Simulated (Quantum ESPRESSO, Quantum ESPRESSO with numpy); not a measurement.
# NaLaTe2 (invented, started as CuAu-ordered zincblende): deformation potentials from strained cells, part 2 of 2

Wanted: volume and shear deformation potentials of NaLaTe2 (invented, started as CuAu-ordered zincblende), with elastic constants from the same runs. The cell was relaxed beforehand at this level; its volume lies 16.8 % under that of the starting entry.

Quantum ESPRESSO 7.5; DFT PBEsol, scalar-relativistic, plane waves, GBRV ultrasoft pseudopotentials.

So far. Step 2 (Ground state): At this level the gap is 2.18 eV on the k-mesh of the self-consistent run, which can miss the band edges. Step 3 (Curvature at the band edges): The refined gap is 2.178 eV, within a few meV of the value on the ground-state mesh. Spin–orbit coupling is left out, and with these heavy atoms it can move the edges and change the masses.

### Step 9. Strained cell: along z, +1 %

bands.in

```
 &control
  verbosity = 'high'
    calculation='bands',
    prefix='x',
    outdir='./tmp',
    pseudo_dir='./pseudo',
 /
 &system
  nbnd = 24
    ibrav=0,
    nat=4,
    ntyp=3,
    ecutwfc=45.0,
    ecutrho=270.0,
    occupations='fixed',
 /
 &electrons
  diago_full_acc = .true.
  diago_thr_init = 1.0d-9
    conv_thr=1.0d-10,
    mixing_beta=0.7,
    electron_maxstep=100,
 /
 ATOMIC_SPECIES
 Na     22.9898  Na.upf
 La    138.9055  La.upf
 Te    127.6000  Te.upf
CELL_PARAMETERS angstrom
     4.990929719    0.000000000    0.000000000
     0.000000000    4.990929719    0.000000000
     0.000000000    0.000000000    7.300739470
ATOMIC_POSITIONS crystal
 Na     0.000000000   0.000000000   0.000000000
 La     0.500000000   0.500000000   0.500000000
 Te     0.000000000   0.500000000   0.255202349
 Te     0.500000000   0.000000000   0.744797651
K_POINTS crystal
 4
   0.000000000  0.000000000  0.000000000 1
  -0.377252854 -0.377252854  0.000000000 1
  -0.377252854  0.377252854  0.000000000 1
   0.000000000  0.000000000  0.500000000 1
```

The run is started by

```sh
$ OMP_NUM_THREADS=1 mpirun -n 4 pw.x -nk 4 -in bands.in > bands.out
```

The program printed:

```text
[banner, memory and clock lines left out]
Program PWSCF v.7.5

     Atomic positions and unit cell read from directory:
     ./tmp/x.save/

     Message from routine setup:
     using ibrav=0 with symmetry is DISCOURAGED, use correct ibrav instead

     G-vector sticks info

     bravais-lattice index     =            0
     lattice parameter (alat)  =       9.4315  a.u.
     unit-cell volume          =    1227.2311 (a.u.)^3
     number of atoms/cell      =            4
     number of atomic types    =            3
     number of electrons       =        32.00
[...]
-48.2577 -29.7159 -20.3477 -20.3477 -20.3402 -13.4708 -13.3542 -13.3542
    -6.8891  -6.4767   0.7436   1.5016   1.5016   1.6011   2.3240   2.3240
     4.6276   5.1112   5.2406   5.2880   5.2880   5.3615   5.3615   5.3740

          k =-0.3773-0.3773 0.0000 (  6286 PWs)   bands (ev):

[...]
k =-0.3773 0.3773 0.0000 (  6286 PWs)   bands (ev):

[...]
k = 0.0000 0.0000 0.3418 (  6238 PWs)   bands (ev):

[...]
-6.7790  -6.5901   0.8758   1.2778   1.4082   1.4082   2.4667   2.4667
     4.9764   5.1646   5.1717   5.2390   5.2817   5.2817   5.3624   5.3624

     XML data file, pseudopotentials, collected wavefunctions
```

Run time: 3.8 s. Hardware: 4 MPI ranks of Arm Neoverse V2, shared host; peak memory 0.27 GiB; 15 s of CPU time.

From the highest filled level of the list; bands 1 to 16 are filled. Levels at the listed points:

```csv
k1,k2,k3,band 14 (eV),band 15 (eV),band 16 (eV),band 17 (eV),band 18 (eV),band 19 (eV)
0,0,0,-0.8656,-0.1427,-0.1427,2.161,2.645,2.774
-0.3773,-0.3773,0,-0.6037,-0.5523,-0.3661,2.282,2.423,2.74
-0.3773,0.3773,0,-0.6037,-0.5523,-0.3661,2.282,2.423,2.74
0,0,0.5,-1.058,0,0,2.51,2.698,2.705
```

### Step 10. Ground state of the strained cell: along z, -1 %

The opposite sign, so that central differences cancel the even orders.

The cell differs from the one that the last finished run ended in (c 7.301 → 7.156 Å).

relax.in

```
 &control
    calculation='relax',
    prefix='x',
    outdir='./tmp',
    pseudo_dir='./pseudo',
    tprnfor=.true.,
    tstress=.true.,
    forc_conv_thr=1.5d-04,
    etot_conv_thr=1.0d-06,
    nstep=40,
 /
 &system
    ibrav=0,
    nat=4,
    ntyp=3,
    ecutwfc=45.0,
    ecutrho=270.0,
    occupations='fixed',
    nbnd=18,
 /
 &electrons
    conv_thr=1.0d-10,
    mixing_beta=0.7,
    electron_maxstep=100,
 /
 &ions
 /
ATOMIC_SPECIES
 Na     22.9898  Na.upf
 La    138.9055  La.upf
 Te    127.6000  Te.upf
CELL_PARAMETERS angstrom
     4.990929719    0.000000000    0.000000000
     0.000000000    4.990929719    0.000000000
     0.000000000    0.000000000    7.156170372
ATOMIC_POSITIONS crystal
 Na     0.000000000   0.000000000   0.000000000
 La     0.500000000   0.500000000   0.500000000
 Te     0.000000000   0.500000000   0.253769319
 Te     0.500000000   0.000000000   0.746230681
K_POINTS automatic
 4 4 4 0 0 0
```

The run is started by

```sh
$ OMP_NUM_THREADS=1 mpirun -n 4 pw.x -nk 4 -in relax.in > relax.out
```

The program printed:

```text
[banner, memory and clock lines left out]
Program PWSCF v.7.5

     Message from routine setup:
     using ibrav=0 with symmetry is DISCOURAGED, use correct ibrav instead

     G-vector sticks info

     bravais-lattice index     =            0
     lattice parameter (alat)  =       9.4315  a.u.
     unit-cell volume          =    1202.9295 (a.u.)^3
     number of atoms/cell      =            4
     number of atomic types    =            3
     number of electrons       =        32.00
[...]
bfgs converged in   7 scf cycles and   6 bfgs steps
     (criteria: energy <  1.0E-06 Ry, force <  1.5E-04 Ry/Bohr)

     End of BFGS Geometry Optimization

     Final energy             =    -250.5276082555 Ry

     File ./tmp/x.bfgs deleted, as requested
Begin final coordinates

ATOMIC_POSITIONS (crystal)
[...]
Te               0.0000000000        0.5000000000        0.2522609380
Te               0.5000000000        0.0000000000        0.7477390620
End final coordinates

     XML data file, charge density, pseudopotentials, collected wavefunctions
[key lines of the parts left out:]
!    total energy              =    -250.52760826 Ry
convergence has been achieved in   3 iterations
```

Run time: 2.4 min. Hardware: 4 MPI ranks; peak memory 0.33 GiB.

Step by step:

```csv
step,energy less that of the first step (eV),largest force (eV/Å)
1,0.0000,0.0552
2,-0.0001,0.0493
3,-0.0002,0.0430
4,-0.0004,0.0334
5,-0.0005,0.0190
6,-0.0006,0.0000
7,-0.0006,0.0000
```

The atoms that moved most (Å):

```csv
atom,dx,dy,dz,length
Te4,0.000,0.000,0.011,0.011
Te3,0.000,0.000,-0.011,0.011
```

The relaxed structure:

```xyz
4
Lattice="4.9909 0.0000 0.0000 0.0000 4.9909 0.0000 0.0000 0.0000 7.1562" Properties=species:S:1:pos:R:3 pbc="T T T"
Na    0.0000    0.0000    0.0000
La    2.4955    2.4955    3.5781
Te    0.0000    2.4955    1.8052
Te    2.4955    0.0000    5.3509
```

From the first step to the last the energy fell by 0.001 eV, and the largest move was 0.011 Å (Te3 and 1 other atom alike).

### Step 11. Strained cell: along z, -1 %

Edit bands.in of step 9 so:

```diff
@@ -30,3 +30,3 @@
      0.000000000    4.990929719    0.000000000
-     0.000000000    0.000000000    7.300739470
+     0.000000000    0.000000000    7.156170372
 ATOMIC_POSITIONS crystal
@@ -34,4 +34,4 @@
  La     0.500000000   0.500000000   0.500000000
- Te     0.000000000   0.500000000   0.255202349
- Te     0.500000000   0.000000000   0.744797651
+ Te     0.000000000   0.500000000   0.252260938
+ Te     0.500000000   0.000000000   0.747739062
 K_POINTS crystal
```

The run is started by

```sh
$ OMP_NUM_THREADS=1 mpirun -n 4 pw.x -nk 4 -in bands.in > bands.out
```

The program printed:

```text
[banner, memory and clock lines left out]
Program PWSCF v.7.5

     Atomic positions and unit cell read from directory:
     ./tmp/x.save/

     Message from routine setup:
     using ibrav=0 with symmetry is DISCOURAGED, use correct ibrav instead

     G-vector sticks info

     bravais-lattice index     =            0
     lattice parameter (alat)  =       9.4315  a.u.
     unit-cell volume          =    1202.9295 (a.u.)^3
     number of atoms/cell      =            4
     number of atomic types    =            3
     number of electrons       =        32.00
[...]
-48.0489 -29.5499 -20.1407 -20.1407 -20.1353 -13.3133 -13.1939 -13.1939
    -6.7737  -6.3378   0.8675   1.6330   1.6330   1.7620   2.4299   2.4299
     4.7893   5.2613   5.4086   5.4574   5.4574   5.5303   5.5303   5.5428

          k =-0.3773-0.3773 0.0000 (  6138 PWs)   bands (ev):

[...]
k =-0.3773 0.3773 0.0000 (  6138 PWs)   bands (ev):

[...]
k = 0.0000 0.0000 0.3487 (  6148 PWs)   bands (ev):

[...]
-6.6459  -6.4683   0.9877   1.4251   1.5222   1.5222   2.5952   2.5952
     5.1433   5.3231   5.3315   5.4066   5.4502   5.4502   5.5307   5.5307

     XML data file, pseudopotentials, collected wavefunctions
```

Run time: 3.7 s. Hardware: 4 MPI ranks; peak memory 0.26 GiB.

From the highest filled level of the list; bands 1 to 16 are filled. Levels at the listed points:

```csv
k1,k2,k3,band 14 (eV),band 15 (eV),band 16 (eV),band 17 (eV),band 18 (eV),band 19 (eV)
0,0,0,-0.8333,-0.1654,-0.1654,2.194,2.666,2.813
-0.3773,-0.3773,0,-0.6036,-0.5332,-0.3277,2.281,2.434,2.773
-0.3773,0.3773,0,-0.6036,-0.5332,-0.3277,2.281,2.434,2.773
0,0,0.5,-1.073,0,0,2.548,2.728,2.736
```

### Step 12. Deformation potentials

Levels of different cells share no zero. Differences between bands need none; single edges are taken against the potential at the nuclei and a deep semicore band.

This step: DFT PBEsol, scalar-relativistic, plane waves, GBRV ultrasoft pseudopotentials (Quantum ESPRESSO with numpy post-processing).

Numbers from this step:

```
modulus for uniform scaling (Voigt)     : 18.7 GPa
conduction volume potential             : 2.39 eV, from the deepest semicore band
valence volume potential                : 2.479 eV, from the deepest semicore band
bulk modulus                            : 18.3 GPa
volume deformation potential of the gap : -0.09 eV, dE_gap/dlnV
pressure coefficient of the gap         : 42.9 meV/GPa
```

Central differences at +-0.01; hydro per unit volume strain; mean over a degenerate set; potential at the nuclei: smooth potential under a Gaussian of 0.2 Å, mean over atoms; neither reference gives absolute potentials. Deformation, by row:

```csv
strain,band,point,kx (Å⁻¹),ky (Å⁻¹),kz (Å⁻¹),"dE/d(strain), from the electrostatic potential at the nuclei (eV)",the same from the deepest semicore band (eV),lowest branch less the mean (eV),highest branch less the mean (eV)
hydro,conduction,Γ,0,0,0,0.979,2.39,-,-
hydro,conduction,Γ-M 0.75,-0.475,-0.475,0,1.345,2.756,-,-
hydro,valence,Z,0,0,-0.435,1.068,2.479,0,0
zz,conduction,Γ,0,0,0,0.387,2.352,-,-
zz,conduction,Γ-M 0.75,-0.475,-0.475,0,2.086,4.051,-,-
zz,valence,Z,0,0,-0.435,2.045,4.011,0,0
```

One per cent more volume, by uniform scaling, moves the gap of 2.18 eV by -1 meV.

### Step 13. Ground state of the strained cell: along x, +1 %

A run of this session that gave no result, listed at the end.

This step: DFT PBEsol, scalar-relativistic, plane waves, GBRV ultrasoft pseudopotentials (Quantum ESPRESSO 7.5).

The cell differs from the one that the last finished run ended in (a 4.991 → 5.041 Å, c 7.156 → 7.228 Å).

Edit relax.in of step 10 so:

```diff
@@ -32,5 +32,5 @@
 CELL_PARAMETERS angstrom
-     4.990929719    0.000000000    0.000000000
+     5.040839016    0.000000000    0.000000000
      0.000000000    4.990929719    0.000000000
-     0.000000000    0.000000000    7.156170372
+     0.000000000    0.000000000    7.228454921
 ATOMIC_POSITIONS crystal
```

The run is started by

```sh
$ OMP_NUM_THREADS=1 mpirun -n 4 pw.x -nk 4 -in relax.in > relax.out
```

The program printed:

```text
[banner, memory and clock lines left out]
Program PWSCF v.7.5

     Message from routine setup:
     using ibrav=0 with symmetry is DISCOURAGED, use correct ibrav instead

     G-vector sticks info

     bravais-lattice index     =            0
     lattice parameter (alat)  =       9.5258  a.u.
     unit-cell volume          =    1227.2311 (a.u.)^3
     number of atoms/cell      =            4
     number of atomic types    =            3
     number of electrons       =        32.00
     number of Kohn-Sham states=           18
     kinetic-energy cutoff     =      45.0000  Ry
     charge density cutoff     =     270.0000  Ry
     scf convergence threshold =      1.0E-10
     mixing beta               =       0.7000
     number of iterations used =            8  plain     mixing
     energy convergence thresh.=      1.0E-06
     force convergence thresh. =      1.5E-04
     Exchange-correlation= SLA  PW   PSX  PSC
                           (   1   4  10   8   0   0   0)
     nstep                     =           40

     celldm(1)=   9.525805  celldm(2)=   0.000000  celldm(3)=   0.000000
     celldm(4)=   0.000000  celldm(5)=   0.000000  celldm(6)=   0.000000

     crystal axes: (cart. coord. in units of alat)
               a(1) = (   1.000000   0.000000   0.000000 )
               a(2) = (   0.000000   0.990099   0.000000 )
               a(3) = (   0.000000   0.000000   1.433979 )

     reciprocal axes: (cart. coord. in units 2 pi/alat)
               b(1) = (  1.000000  0.000000  0.000000 )
               b(2) = (  0.000000  1.010000  0.000000 )
               b(3) = (  0.000000  0.000000  0.697361 )

     PseudoPot. # 1 for Na read from file:
     ./pseudo/Na.upf
     Pseudo is Ultrasoft, Zval =  9.0
     Using radial grid of  819 points,  5 beta functions with:
                l(1) =   0
                l(2) =   0
                l(3) =   1
[...]
Q(r) pseudized with  8 coefficients,  rinner =    1.250   1.250   1.250
                                                       1.250   1.250

     PseudoPot. # 2 for La read from file:
     ./pseudo/La.upf
     Pseudo is Ultrasoft + core correction, Zval = 11.0
     Using radial grid of  995 points,  8 beta functions with:
[...]
Q(r) pseudized with  8 coefficients,  rinner =    1.700   1.700   1.700
                                                       1.700   1.700   1.700
                                                       1.700

     PseudoPot. # 3 for Te read from file:
     ./pseudo/Te.upf
     Pseudo is Ultrasoft + core correction, Zval =  6.0
     Using radial grid of  891 points,  5 beta functions with:
[...]
l(4) =   1
                l(5) =   2
     Q(r) pseudized with  6 coefficients,  rinner =    1.800   1.800   1.800
[...]
k =-0.5000 0.2525 0.1743 (  6264 PWs)   bands (ev):

[...]
k =-0.5000 0.2525-0.3487 (  6264 PWs)   bands (ev):

[...]
k =-0.5000-0.5050 0.0000 (  6284 PWs)   bands (ev):

[...]
k =-0.5000-0.5050 0.1743 (  6244 PWs)   bands (ev):

[...]
4.8454   4.8486

          k =-0.5000-0.5050-0.3487 (  6272 PWs)   bands (ev):

   -48.2492 -29.7169 -20.3404 -20.3401 -20.3321 -13.4710 -13.4654 -13.4202
    -6.4697  -6.4589   1.0610   1.1233   1.4604   1.6525   2.0175   2.0352
     4.9037   4.9109

     highest occupied, lowest unoccupied level (ev):     2.4724    4.6372

!    total energy              =    -250.52759930 Ry
[...]
The total energy is the sum of the following terms:
     one-electron contribution =    -118.72703946 Ry
     hartree contribution      =      66.83474969 Ry
     xc contribution           =     -91.67959284 Ry
     ewald contribution        =    -106.95571669 Ry

     convergence has been achieved in  13 iterations

[...]
Forces acting on atoms (cartesian axes, Ry/au):

[...]
atom    3 type  3   force =     0.00000000    0.00000000   -0.00003862
     atom    4 type  3   force =     0.00000000    0.00000000    0.00019644

     Total force =     0.000289     Total SCF correction =     0.000001

     Computing stress (Cartesian axis) and pressure

[...]
total   stress  (Ry/bohr**3)                   (kbar)     P=       -1.82
[...]
0.00000000  -0.00000943   0.00000000            0.00       -1.39        0.00
   0.00000000   0.00000000  -0.00001117            0.00        0.00       -1.64

     Energy error            =      1.1E-06 Ry
     Gradient error          =      2.0E-04 Ry/Bohr

     number of scf cycles    =   9
     number of bfgs steps    =   8

     energy             old  =    -250.5275981702 Ry
     energy             new  =    -250.5275992966 Ry

     CASE: energy            _new < energy            _old

     new trust radius        =       0.0003443405 bohr
     new conv_thr            =            1.1E-12 Ry

ATOMIC_POSITIONS (crystal)
[...]
Te               0.0000000000        0.5000000000        0.2560730150
Te               0.5000000000        0.0000000000        0.7459074502

     Writing config-only to output data dir ./tmp/x.save/ :
     XML data file
     NEW-OLD atomic charge density approx. for the potential

[...]
per-process dynamical memory:   138.0 Mb

     Self-consistent Calculation

[...]
Threshold (ethr) on eigenvalues was too large:
     Diagonalizing with lowered threshold

[...]
ethr =  1.05E-13,  avg # of iterations =  5.0

     negative rho (up, down):  5.557E-02 0.000E+00

     total energy              =    -250.52759938 Ry
     estimated scf accuracy    <          2.9E-11 Ry

     iteration #  5     ecut=    45.00 Ry     beta= 0.70
     Davidson diagonalization with overlap
     ethr =  1.00E-13,  avg # of iterations =  2.6

     negative rho (up, down):  5.557E-02 0.000E+00

     total energy              =    -250.52759938 Ry
     estimated scf accuracy    <          7.5E-12 Ry

     iteration #  6     ecut=    45.00 Ry     beta= 0.70
     Davidson diagonalization with overlap
```

Elapsed: 4.1 min, on 4 MPI ranks; peak memory 0.14 GiB.

The run was cut off at the time limit before the relaxation met all its tests.

### Step 14. Outcome

```json
{
 "modulus for uniform scaling (Voigt)": "18.7 GPa",
 "conduction volume potential": "2.39 eV, from the deepest semicore band",
 "valence volume potential": "2.479 eV, from the deepest semicore band",
 "bulk modulus": "18.3 GPa",
 "volume deformation potential of the gap": "-0.09 eV, dE_gap/dlnV",
 "pressure coefficient of the gap": "42.9 meV/GPa"
}
```

**Reading.** The gap changes by -0.09 eV per unit of uniform volume strain, and by 43 meV per GPa of hydrostatic pressure. The gap hardly moves with uniform scaling of the cell. Pressure strains the axes unevenly, so the pressure coefficient follows from the strain along each axis and is not the volume potential over the bulk modulus. Differences between bands need no reference. Shifts of a single edge depend on the reference, and neither one used here is absolute. Spin–orbit coupling is left out, which can shift and split bands of the heavier elements. The structure was built on a prototype and is not known to exist; its stability against other structures was not tested. Below cubic symmetry pressure strains the axes unequally, so the pressure coefficient is built from the potentials along the axes and differs from −a/B.

[Launcher and loader lines and one remark on files are left out of these logs.]

[Logs are printed without paths, hosts, clocks, repeated set-up lines and the standing remarks that a program may print on its own settings, such as how far it seeks lower states.]

[Hosts, paths, dates, database ids (printed as entryN), source tags and the programs' standing remarks are cut or masked in the printed files.]
